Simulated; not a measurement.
# Molecular dynamics of twisted Janus MoSSe bilayer, 21.79° (42 atoms)

Aim: follow twisted Janus MoSSe bilayer, 21.79° (42 atoms) for a short time with forces from DFT, then look at structure and electrons in the last frame.

Calculated with an electronic-structure code; Kohn-Sham DFT, r2SCAN+D3(BJ), PAW (set soft_2), plane waves.

### 1. The structure

The cell holds 42 atoms: 14 Mo, 14 S and 14 Se. Cell: a = 8.519 Å, b = 8.519 Å, c = 21.660 Å, α = 90.0°, β = 90.0°, γ = 120.0°. It derives from MoSeS (Janus MoSSe). Janus MoSSe (a = 3.22 Å) under Janus MoSSe (a = 3.22 Å), bilayer, commensurate cell of 7 unit cells a layer, twist 21.79 deg; facing planes 3.2 Å apart; 12 Å of vacuum; layers as built, displaced by a Gaussian of 0.01 Å. Regions: layer 1, 21 atoms (7 Mo, 7 S and 7 Se); layer 2, 21 atoms (7 Mo, 7 S and 7 Se). Vacuum lies along c.

What the set-up can't give: The Brillouin zone is sampled at Γ only, in a cell whose shortest periodic width is 7 Å.

### 2. Dynamics started at 400 K

A Nosé–Hoover thermostat steers the temperature while disturbing the dynamics little. The time step is 2.0 fs.

File input.yaml:

```yaml
crystal:
  lattice:
    - [8.5193, 0.0, 0.0]
    - [-4.25965, 7.37793, 0.0]
    - [0.0, 0.0, 21.66]
  atoms:
    - { symbol: Mo, position: [0.19102, 0.23751, 0.35627] }
    - { symbol: S, position: [0.23687, 0.04853, 0.42618] }
    - { symbol: Se, position: [0.23468, 0.04771, 0.27741] }
    - { symbol: Mo, position: [0.33205, 0.66574, 0.35555] }
    - { symbol: S, position: [0.37848, 0.47399, 0.42612] }
    - { symbol: Se, position: [0.38178, 0.47741, 0.27713] }
    - { symbol: Mo, position: [0.47689, 0.09519, 0.35623] }
    - { symbol: S, position: [0.52142, 0.90348, 0.42641] }
    - { symbol: Se, position: [0.52317, 0.90547, 0.27736] }
    - { symbol: Mo, position: [0.61966, 0.52585, 0.35576] }
    - { symbol: S, position: [0.66766, 0.33356, 0.42617] }
    - { symbol: Se, position: [0.6687, 0.33371, 0.27642] }
    - { symbol: Mo, position: [0.76112, 0.95141, 0.35496] }
    - { symbol: S, position: [0.80781, 0.76252, 0.42723] }
    - { symbol: Se, position: [0.80701, 0.76058, 0.27728] }
    - { symbol: Mo, position: [0.90588, 0.38214, 0.35566] }
    - { symbol: S, position: [0.95387, 0.19153, 0.42571] }
    - { symbol: Se, position: [0.95169, 0.19127, 0.27675] }
    - { symbol: Mo, position: [0.04594, 0.81126, 0.35601] }
    - { symbol: S, position: [0.0955, 0.61846, 0.42607] }
    - { symbol: Se, position: [0.0931, 0.61776, 0.2765] }
    - { symbol: Mo, position: [0.96486, 0.85032, 0.65301] }
    - { symbol: S, position: [0.91754, 0.61123, 0.72254] }
    - { symbol: Se, position: [0.91637, 0.61357, 0.57383] }
    - { symbol: Mo, position: [0.82143, 0.136, 0.65213] }
    - { symbol: S, position: [0.76981, 0.8976, 0.72259] }
    - { symbol: Se, position: [0.77186, 0.89724, 0.57372] }
    - { symbol: Mo, position: [0.10695, 0.56578, 0.65294] }
    - { symbol: S, position: [0.05849, 0.32601, 0.72337] }
    - { symbol: Se, position: [0.05767, 0.32593, 0.57422] }
    - { symbol: Mo, position: [0.39191, 0.99165, 0.65189] }
    - { symbol: S, position: [0.34837, 0.75872, 0.72213] }
    - { symbol: Se, position: [0.34288, 0.75453, 0.57373] }
    - { symbol: Mo, position: [0.24875, 0.27812, 0.65108] }
    - { symbol: S, position: [0.20264, 0.04094, 0.72311] }
    - { symbol: Se, position: [0.20177, 0.04197, 0.57375] }
    - { symbol: Mo, position: [0.53373, 0.70749, 0.65308] }
    - { symbol: S, position: [0.48699, 0.46791, 0.72213] }
    - { symbol: Se, position: [0.48801, 0.46915, 0.5746] }
    - { symbol: Mo, position: [0.67771, 0.42118, 0.65252] }
    - { symbol: S, position: [0.62974, 0.18208, 0.72315] }
    - { symbol: Se, position: [0.63101, 0.18551, 0.57447] }
kpoints:
  mp_grid: { grid: [1, 1, 1] }
hamiltonian:
  xc: r2scan
  dispersion: d3bj
scf:
  occupations: { method: gaussian, width: 0.05 }
output:
  forces: true
md:
  timestep: 2.0
  n_steps: 91
  ensemble: nvt_nose_hoover
  temperature: 400
  initial_velocities: maxwell_boltzmann
  seed: 9590
```

Run with:

```sh
$ dft run input.yaml --threads 4 --pin off --max-ram 8192MiB --backend cpu --events-out ev --progress --plain --runs-dir out
```

The program printed:

```text
Warning: md: disabling space-group detection — thermal motion breaks the input geometry's symmetry, so no spatial operation reduces the k-mesh or symmetrises the density; time reversal is kept, so that k and −k are solved as one point where they differ and the mesh holds both, and exact exchange and, on two spinor components, a DFT+U term hold to it where the run has them: [...]
Warning: the engine holds no damping parameters fitted to this dispersion correction and functional, so the run takes those fitted to r2scan beside the three-body term, which d3bj leaves out (hamiltonian.dispersion, under Limitations)
Engine: dft, aarch64-unknown-linux-gnu
Pseudopotentials: kind: paw
Pseudopotential: Mo, paw, valence charge 14, recommended cutoff 500 eV (meta_gga), Mo.paw
Pseudopotential: S, paw, valence charge 6, recommended cutoff 500 eV (meta_gga), S.paw
Pseudopotential: Se, paw, valence charge 16, recommended cutoff 500 eV (meta_gga), Se.paw
[... 6 lines on functional and potentials left out ...]
Crystal: 42 atoms, lattice volume = 1361.435 Å³
Basis set: ecut = 500 eV, 34591 PW (Γ), exchange–correlation on 256×256×640 points (64 copies of the dense FFT grid, shifted against one another)
Bands: 303, of which v1, the nominal top of the filled ones, is band 252 counted from 1 (251 counted from 0)
Symmetry: 1 space group operations
k-points: 1
[... 10 lines on functional and potentials left out ...]
Initial density: superposition of atomic densities (neutral atoms: chi_scale 0, normalization atom), corrected by the library's trained network
Initial wavefunctions: pseudopotential atomic-orbital guess
Functional: x = r2scan, c = r2scan; τ floored in thin density (d = 2e-4 eV/Å³)
SCF iter   1: F=—  HF=-158965.073331 eV  |F-HF|=—  |Δ(HF+E_count)|=         —  Δρ=9.08e-3  dr2=2.58e0  dr2_τ=5.80e-1  ethr=1.77e-3  ⟨swp⟩=7.0  Hψ=1233  notcnv=0
preconditioner: auto → Resta (q_TF=auto, 2.312 Å⁻¹)  ε∞=4.7  [insulator: Δε(μ)=1.457 eV  Ē_g=8.334 eV  σ=0.050 eV  W_gap=1.00  n_scr=284 (ndim 8)  ℏωp=16.0 eV  f_vac=0.415  D(μ)=0.00/eV (n_scr^D=0)  ε∞_Penn≈4.7  vacuum switching on, ρ_ref=5.0e-3 e/Å³]
SCF iter   2: F=—  HF=-158965.415738 eV  |F-HF|=—  |Δ(HF+E_count)|=   3.42e-1  Δρ=4.69e-3  dr2=5.06e-1  dr2_τ=1.04e-1  ethr=5.11e-4  ⟨swp⟩=3.0  Hψ=457  notcnv=0  defer=45
SCF iter   3: F=—  HF=-158965.398353 eV  |F-HF|=—  |Δ(HF+E_count)|=   1.74e-2  Δρ=2.64e-3  dr2=7.01e-2  dr2_τ=2.86e-3  ethr=1.00e-4  ⟨swp⟩=2.0  Hψ=360  notcnv=0  defer=34
automatic band count: iteration 3 solves 292 bands in place of 303: the levels show a gap, and the empty bands left out lie too high to hold charge; the band table lists the bands solved (type scf.n_extra_bands for more)
SCF iter   4: F=—  HF=-158965.424129 eV  |F-HF|=—  |Δ(HF+E_count)|=   2.58e-2  Δρ=7.74e-4  dr2=2.05e-2  dr2_τ=1.43e-3  ethr=1.39e-5  ⟨swp⟩=2.0  Hψ=390  notcnv=0  defer=34
SCF iter   5: F=—  HF=-158965.423024 eV  |F-HF|=—  |Δ(HF+E_count)|=   1.10e-3  Δρ=4.91e-4  dr2=8.93e-3  dr2_τ=8.36e-4  ethr=4.07e-6  ⟨swp⟩=2.0  Hψ=427  notcnv=0  defer=34
SCF iter   6: F=—  HF=-158965.422494 eV  |F-HF|=—  |Δ(HF+E_count)|=   5.30e-4  Δρ=1.62e-4  dr2=7.30e-4  dr2_τ=8.42e-5  ethr=1.77e-6  ⟨swp⟩=2.0  Hψ=356  notcnv=0  defer=34
SCF iter   7: F=—  HF=-158965.422595 eV  |F-HF|=—  |Δ(HF+E_count)|=   1.01e-4  Δρ=9.32e-5  dr2=2.59e-4  dr2_τ=1.61e-5  ethr=1.45e-7  ⟨swp⟩=3.0  Hψ=441  notcnv=0  defer=34
SCF iter   8: F=—  HF=-158965.422665 eV  |F-HF|=—  |Δ(HF+E_count)|=   7.03e-5  Δρ=3.20e-5  dr2=2.74e-5  dr2_τ=2.15e-6  ethr=5.14e-8  ⟨swp⟩=2.0  Hψ=356  notcnv=0  defer=34
SCF iter   9: F=—  HF=-158965.423836 eV  |F-HF|=—  |Δ(HF+E_count)|=   1.17e-3  Δρ=2.02e-5  dr2=1.43e-5  dr2_τ=1.10e-6  ethr=5.43e-9  ⟨swp⟩=3.0  Hψ=386  notcnv=0  defer=34
SCF iter  10: F=—  HF=-158965.423836 eV  |F-HF|=—  |Δ(HF+E_count)|=   3.35e-7  Δρ=1.02e-5  dr2=1.89e-6  dr2_τ=1.81e-7  ethr=2.83e-9  ⟨swp⟩=3.0  Hψ=358  notcnv=0  defer=34
SCF iter  11: F=—  HF=-158965.423837 eV  |F-HF|=—  |Δ(HF+E_count)|=   1.47e-6  Δρ=6.46e-6  dr2=1.31e-6  dr2_τ=1.15e-7  ethr=3.75e-10  ⟨swp⟩=3.0  Hψ=420  notcnv=0  defer=34
SCF iter  12: F=—  HF=-158965.423838 eV  |F-HF|=—  |Δ(HF+E_count)|=   1.30e-7  Δρ=2.27e-6  dr2=1.59e-7  dr2_τ=8.76e-9  ethr=2.61e-10  ⟨swp⟩=2.0  Hψ=352  notcnv=0  defer=34
SCF iter  13: F=-158965.423838 eV  HF=-158965.423838 eV  |F-HF|=6.98e-10  |Δ(HF+E_count)|=   3.13e-8  Δρ=1.04e-6  dr2=1.90e-8  dr2_τ=1.40e-9  ethr=8.33e-12  ⟨swp⟩=5.0  Hψ=928  notcnv=0
SCF 1 converged in 13 iterations: F = -158965.423838 eV  dr2 = 1.90e-8
  greatest PAW one-centre occupation: 1.000 electrons in one spin orbital (limit 2), on the Se atom at site 35 (counted from 0), in its partial waves of l = 2
md step     0: t =     0.00 fs  T =   400.0 K  F+E_penalty+E_count = -158965.42383755 eV  E_kin = 2.119864 eV  conserved = -158963.30397356 eV  (13 SCF iters)
[... from here on, the SCF cycles and remarks between the steps are left out ...]
md step     1: t =     2.00 fs  T =   396.1 K  F+E_penalty+E_count = -158965.40286152 eV  E_kin = 2.098989 eV  conserved = -158963.30387443 eV  (9 SCF iters, 5 dispersion substeps)
md step     2: t =     4.00 fs  T =   384.3 K  F+E_penalty+E_count = -158965.34044586 eV  E_kin = 2.036856 eV  conserved = -158963.30361448 eV  (9 SCF iters, 5 dispersion substeps)
[...]
md step    15: t =    30.00 fs  T =   124.9 K  F+E_penalty+E_count = -158963.94392141 eV  E_kin = 0.662103 eV  conserved = -158963.29978368 eV  (3 SCF iters, 5 dispersion substeps)
md step    16: t =    32.00 fs  T =   132.5 K  F+E_penalty+E_count = -158963.98098057 eV  E_kin = 0.702250 eV  conserved = -158963.30011261 eV  (4 SCF iters, 5 dispersion substeps)
md step    17: t =    34.00 fs  T =   143.5 K  F+E_penalty+E_count = -158964.03562944 eV  E_kin = 0.760602 eV  conserved = -158963.30047859 eV  (3 SCF iters, 5 dispersion substeps)
md step    18: t =    36.00 fs  T =   156.9 K  F+E_penalty+E_count = -158964.10194524 eV  E_kin = 0.831390 eV  conserved = -158963.30085796 eV  (5 SCF iters, 5 dispersion substeps)
md step    19: t =    38.00 fs  T =   171.4 K  F+E_penalty+E_count = -158964.17375505 eV  E_kin = 0.908567 eV  conserved = -158963.30122976 eV  (3 SCF iters, 5 dispersion substeps)
md step    20: t =    40.00 fs  T =   186.1 K  F+E_penalty+E_count = -158964.24495766 eV  E_kin = 0.986114 eV  conserved = -158963.30157770 eV  (10 SCF iters, 5 dispersion substeps)
md step    21: t =    42.00 fs  T =   199.7 K  F+E_penalty+E_count = -158964.30980798 eV  E_kin = 1.058317 eV  conserved = -158963.30188665 eV  (4 SCF iters, 5 dispersion substeps)
md step    22: t =    44.00 fs  T =   211.3 K  F+E_penalty+E_count = -158964.36317755 eV  E_kin = 1.120024 eV  conserved = -158963.30214186 eV  (4 SCF iters, 5 dispersion substeps)
md step    23: t =    46.00 fs  T =   220.2 K  F+E_penalty+E_count = -158964.40080180 eV  E_kin = 1.166892 eV  conserved = -158963.30232810 eV  (4 SCF iters, 5 dispersion substeps)
md step    24: t =    48.00 fs  T =   225.6 K  F+E_penalty+E_count = -158964.41952167 eV  E_kin = 1.195637 eV  conserved = -158963.30242949 eV  (3 SCF iters, 5 dispersion substeps)
[...]
md step    84: t =   168.00 fs  T =   197.3 K  F+E_penalty+E_count = -158963.66466285 eV  E_kin = 1.045781 eV  conserved = -158963.29861151 eV  (3 SCF iters, 5 dispersion substeps)
md step    85: t =   170.00 fs  T =   215.4 K  F+E_penalty+E_count = -158963.75270597 eV  E_kin = 1.141633 eV  conserved = -158963.29907725 eV  (4 SCF iters, 5 dispersion substeps)
md step    86: t =   172.00 fs  T =   237.3 K  F+E_penalty+E_count = -158963.85972528 eV  E_kin = 1.257483 eV  conserved = -158963.29962081 eV  (4 SCF iters, 5 dispersion substeps)
md step    87: t =   174.00 fs  T =   261.3 K  F+E_penalty+E_count = -158963.97693187 eV  E_kin = 1.384698 eV  conserved = -158963.30020272 eV  (4 SCF iters, 5 dispersion substeps)
md step    88: t =   176.00 fs  T =   285.7 K  F+E_penalty+E_count = -158964.09485538 eV  E_kin = 1.513873 eV  conserved = -158963.30078139 eV  (3 SCF iters, 5 dispersion substeps)
md step    89: t =   178.00 fs  T =   308.6 K  F+E_penalty+E_count = -158964.20399791 eV  E_kin = 1.635480 eV  conserved = -158963.30131648 eV  (5 SCF iters, 5 dispersion substeps)
md step    90: t =   180.00 fs  T =   328.4 K  F+E_penalty+E_count = -158964.29549297 eV  E_kin = 1.740531 eV  conserved = -158963.30176936 eV  (10 SCF iters, 5 dispersion substeps)
md step    91: t =   182.00 fs  T =   343.6 K  F+E_penalty+E_count = -158964.36173742 eV  E_kin = 1.821219 eV  conserved = -158963.30210466 eV  (10 SCF iters, 5 dispersion substeps)
iter 1 solved again at ethr=4.61e-12 eV; its pass at ethr=3.10e-3 eV (dr2=2.32e-8 eV) is discarded
SCF iter   1: F=—  HF=-158964.361737 eV  |F-HF|=—  |Δ(HF+E_count)|=         —  Δρ=8.38e-7  dr2=2.31e-8  dr2_τ=2.05e-9  ethr=4.61e-12  ⟨swp⟩=3.0  Hψ=1152  notcnv=0
preconditioner: auto → Resta (q_TF=auto, 2.312 Å⁻¹)  ε∞=4.8  [insulator: Δε(μ)=1.291 eV  Ē_g=8.223 eV  σ=0.050 eV  W_gap=1.00  n_scr=284 (ndim 8)  ℏωp=16.0 eV  f_vac=0.413  D(μ)=0.00/eV (n_scr^D=0)  ε∞_Penn≈4.8  vacuum switching on, ρ_ref=4.9e-3 e/Å³]
SCF iter   2: F=-158964.361737 eV  HF=-158964.361737 eV  |F-HF|=1.51e-8  |Δ(HF+E_count)|=   5.12e-9  Δρ=7.54e-7  dr2=2.07e-8  dr2_τ=2.24e-9  ethr=4.59e-12  ⟨swp⟩=4.0  Hψ=880  notcnv=0
SCF 93 converged in 2 iterations: F = -158964.361737 eV  dr2 = 2.07e-8
SCF converged after 2 iterations
Free energy (F): -158964.361737 eV
Harris-Foulkes:  -158964.361737 eV  (|F-HF|=1.51e-8)
Internal energy: -158964.361737 eV  (E = F + TS)
E sigma→0 (E₀):  -158964.361737 eV
Fermi energy:    5.073426 eV
--- Per-component energies (eV) ---
  E_band       = -10823.260344
  E_kinetic    = 9342.958593
  E_local      = -314924.437477  (includes V_loc(G=0)·N_el)
  E_nonlocal   = -5942.638445
  E_hartree    = 152966.515118
  E_xc         = -5172.580109
  E_vxc        = -6409.418365  (∫ρ·V_xc dr)
  E_paw        = -80522.878343  (= ΣΔE_a)
  E_vpaw       = 803.976069  (= ΣTr[D̂ρ^β])
  E_aug_tail   = -0.002824  (compensation charges beyond the density's cutoff)
  E_vtau       = 373.283199  (kinetic-family band-sum trace: ∫τ·v_τ [+ j·A + Jᵃ·Aᵃ] dr)
  E_ewald      = 85325.133239
  E_disp       = -7.091119  (pairwise vdW)
  E_core_change = -29.340369  (= ΣΔE_core)
  E_smearing   = -0.000000  (= −TS)
  E_closure    = 0.000000  (closes the sum)
  Σ components = -158964.361737   (vs F -158964.361737, Δ=0.00e0)
--- Forces (eV/Å), atoms counted from 1 ---
  atom   1  Mo    -0.41239295     0.90396009     0.55106175
  atom   2  S      0.15293864     0.05527537    -0.36393922
  atom   3  Se    -0.11864416     0.50617742    -1.02094847
  atom   4  Mo     1.03112580    -0.48439043     0.52649501
  atom   5  S     -0.01029628     0.35963616     0.13686855
  atom   6  Se     0.67130372    -0.32338485     0.79133062
  atom   7  Mo    -0.97665576    -0.38858757    -0.25843034
  atom   8  S      0.44394453    -0.26085436    -0.27453298
  atom   9  Se    -0.25272545    -0.33264267    -0.30047959
  atom  10  Mo    -0.22151987    -0.11824625     0.89400451
  atom  11  S      0.11084819     0.27887945    -0.19546724
  atom  12  Se     0.75300276    -0.59718019    -0.49566989
  atom  13  Mo    -0.64728193     0.21946064     0.62611307
  atom  14  S      0.06349271    -0.02009805     0.29144575
[...]
atom  41  S      0.04839484    -0.75873721     0.57738422
  atom  42  Se    -0.02497127     0.05911604     0.25791854
  max |Σ_I F_I| component: 1.53e-5 eV/Å
--- MD trajectory: 91 steps, t = 0.0 → 182.0 fs ---
  final state: T = 343.6 K   F+E_penalty+E_count = -158964.36173742 eV   E_kin = 1.821219 eV
  conserved energy: peak-to-peak 5.988e-3 eV (1.426e-4 eV/atom) over 182.0 fs
```

Wall time 40 min (4 threads of Arm Neoverse V2, shared host); peak memory 3.9 GiB; 2.4 h of CPU time.

The program notes that it switched symmetry off. Further notices: dispersion damping borrowed.

Rows from the run:

| time (fs) | T (K) | potential (meV/atom) | conserved (meV/atom) |
| --- | --- | --- | --- |
| 0.0 | 400 | 0.0 | 0.00 |
| 12.0 | 281 | 15.2 | 0.06 |
| 24.0 | 132 | 34.2 | 0.11 |
| 36.0 | 157 | 31.5 | 0.07 |
| 48.0 | 226 | 23.9 | 0.04 |
| 60.0 | 186 | 30.5 | 0.07 |
| 72.0 | 157 | 35.5 | 0.11 |
| 84.0 | 249 | 25.5 | 0.05 |
| 98.0 | 274 | 24.4 | 0.07 |
| 110.0 | 243 | 29.8 | 0.11 |
| 122.0 | 310 | 22.6 | 0.09 |
| 134.0 | 405 | 12.3 | 0.05 |
| 146.0 | 348 | 21.0 | 0.06 |
| 158.0 | 198 | 41.1 | 0.13 |
| 170.0 | 215 | 39.8 | 0.12 |
| 182.0 | 344 | 25.3 | 0.04 |

Mean square displacement from the first frame to the last: Mo 0.020 Å², S 0.019 Å², Se 0.026 Å².

Mean square displacement against time lag:

| time lag (fs) | Mo (Å²) | S (Å²) | Se (Å²) |
| --- | --- | --- | --- |
| 2.0 | 2.7e-5 | 7.3e-5 | 3.1e-5 |
| 4.0 | 1.1e-4 | 2.9e-4 | 1.2e-4 |
| 8.0 | 4.2e-4 | 0.00113 | 4.8e-4 |
| 12.0 | 9.2e-4 | 0.00243 | 0.00107 |
| 20.0 | 0.00239 | 0.00608 | 0.00286 |
| 24.0 | 0.00330 | 0.00822 | 0.00403 |
| 28.0 | 0.00429 | 0.0104 | 0.00535 |
| 32.0 | 0.00533 | 0.0126 | 0.00679 |
| 34.0 | 0.00586 | 0.0137 | 0.00755 |
| 38.0 | 0.00692 | 0.0156 | 0.00912 |
| 42.0 | 0.00796 | 0.0173 | 0.0108 |
| 50.0 | 0.00988 | 0.0196 | 0.0141 |
| 54.0 | 0.0107 | 0.0202 | 0.0157 |
| 58.0 | 0.0115 | 0.0203 | 0.0172 |
| 62.0 | 0.0121 | 0.0200 | 0.0187 |
| 64.0 | 0.0124 | 0.0197 | 0.0194 |
| 68.0 | 0.0130 | 0.0190 | 0.0207 |
| 72.0 | 0.0135 | 0.0182 | 0.0219 |
| 80.0 | 0.0145 | 0.0166 | 0.0237 |
| 84.0 | 0.0150 | 0.0162 | 0.0244 |
| 88.0 | 0.0155 | 0.0161 | 0.0250 |
| 92.0 | 0.0161 | 0.0163 | 0.0254 |

Over the second half of 182 fs the temperature averages 288 K with swings of 67 K r.m.s. The conserved energy stays within 0.14 meV/atom, peak to peak. From first frame to last Se has the largest mean square displacement, 0.026 Å² at the end; the farthest move is 0.27 Å. The mean temperature of 288 K lies well off the 400 K of the input, so the thermostat hasn't yet brought the run to equilibrium. The run spans 0.18 ps, too short for its means to be equilibrium values.

### 3. Local order late in the run

The g(r) is a mean over the second half; what follows it is taken at the last frame.

Mean of 17 frames; normalised to the volume that the atoms fill. g(r), total and by pair (bins of 0.2 Å):

```csv
r (Å),total,Mo-Mo,Mo-S,Mo-Se,S-S,S-Se,Se-Se
2.20,0.02,0.00,0.09,0.00,0.00,0.00,0.00
2.40,3.09,0.00,10.53,3.38,0.00,0.00,0.00
2.60,1.52,0.00,0.29,6.55,0.00,0.00,0.00
2.80,0.00,0.00,0.00,0.00,0.00,0.00,0.00
3.00,0.13,0.30,0.00,0.00,0.37,0.00,0.49
3.20,3.96,11.02,0.00,0.00,10.45,1.90,10.30
3.40,0.55,0.87,0.00,0.00,1.38,0.66,1.39
3.60,0.10,0.00,0.00,0.00,0.00,0.43,0.00
3.80,0.15,0.00,0.19,0.04,0.00,0.45,0.00
4.00,1.28,0.00,3.25,2.15,0.00,0.35,0.00
4.20,0.52,0.00,0.48,1.60,0.00,0.26,0.00
4.40,0.31,0.00,0.00,0.00,0.00,1.38,0.00
4.60,1.16,0.00,0.00,0.00,0.00,5.22,0.00
4.80,0.15,0.00,0.00,0.20,0.00,0.49,0.00
5.00,0.44,0.00,1.26,0.51,0.00,0.19,0.00
5.20,1.89,0.00,3.91,4.27,0.00,0.33,0.00
5.40,0.45,0.38,0.33,0.71,0.52,0.30,0.49
5.60,1.38,3.61,0.32,0.29,3.42,0.37,3.43
5.80,0.17,0.07,0.23,0.20,0.13,0.15,0.15
6.00,0.17,0.00,0.20,0.31,0.00,0.26,0.00
6.20,0.23,0.06,0.29,0.23,0.11,0.37,0.11
6.40,1.48,2.48,0.23,0.20,2.37,2.55,2.45
6.60,0.60,1.00,0.18,0.19,1.04,0.81,0.97
6.80,0.93,0.43,1.94,1.33,0.46,0.18,0.52
7.00,0.86,0.42,1.22,1.72,0.37,0.38,0.30
7.20,0.73,0.35,0.16,0.29,0.39,2.27,0.41
7.40,0.33,0.39,0.24,0.13,0.47,0.45,0.43
7.60,0.71,0.42,1.21,1.24,0.32,0.17,0.37
```

Bonds by pair of elements; cutoffs follow the first minimum of g(r), held within bounds set by covalent radii, and pairs that aren't listed don't count as bonded:

```csv
pair A-B,cutoff (Å),bonds,mean length (Å),spread (Å),shortest (Å),B about A,A about B
Mo-S,3.03,42,2.41,0.033,2.34,3,3
Mo-Se,3.21,42,2.52,0.044,2.43,3,3
```

How many atoms have how many bonded neighbours:

| element | mean | 3 | 6 |
| --- | --- | --- | --- |
| Mo | 6 | 0 | 14 |
| S | 3 | 14 | 0 |
| Se | 3 | 14 | 0 |

Bond angles, per cent of each kind in bins of 5°:

```
angle (°)  S-Mo-Se  S-Mo-S  Se-Mo-Se  Mo-Se-Mo  Mo-S-Mo
    75–80      4.8     4.8      61.9      59.5      0.0
    80–85     27.8    59.5      33.3      40.5     71.4
    85–90      0.8    33.3       4.8       0.0     28.6
    90–95      0.0     2.4       0.0       0.0      0.0
   95–100      0.0     0.0       0.0       0.0      0.0
  100–105      0.0     0.0       0.0       0.0      0.0
  105–110      0.0     0.0       0.0       0.0      0.0
  110–115      0.0     0.0       0.0       0.0      0.0
  115–120      0.0     0.0       0.0       0.0      0.0
  120–125      0.0     0.0       0.0       0.0      0.0
  125–130      0.8     0.0       0.0       0.0      0.0
  130–135     27.8     0.0       0.0       0.0      0.0
  135–140     35.7     0.0       0.0       0.0      0.0
  140–145      2.4     0.0       0.0       0.0      0.0
```

Bond angles (no mean is given where the spread exceeds 20°):

```
   angle  count  mean (°)  spread (°)
 S-Mo-Se    126         -           -
  S-Mo-S     42      83.9         2.6
Se-Mo-Se     42      79.7         2.5
Mo-Se-Mo     42      79.7           2
 Mo-S-Mo     42      83.9         2.2
```

For some of the pairs, g(r) has its first main peak near 3.22 Å (Mo-Mo), 2.41 Å (Mo-S), 2.52 Å (Mo-Se), 3.22 Å (S-S) and 3.21 Å (Se-Se). Counting bonds as in the table, all Mo atoms have 6, all S atoms have 3 and all Se atoms have 3 bonded neighbours.

(Part 1 of 2 ends here.)

[Logs are printed without paths, hosts, clocks, repeated set-up lines and the standing remarks that a program may print on its own settings, such as how far it seeks lower states.]

[Hosts, paths, dates, database ids (printed as entryN), source tags and the programs' standing remarks are cut or masked in the printed files.]
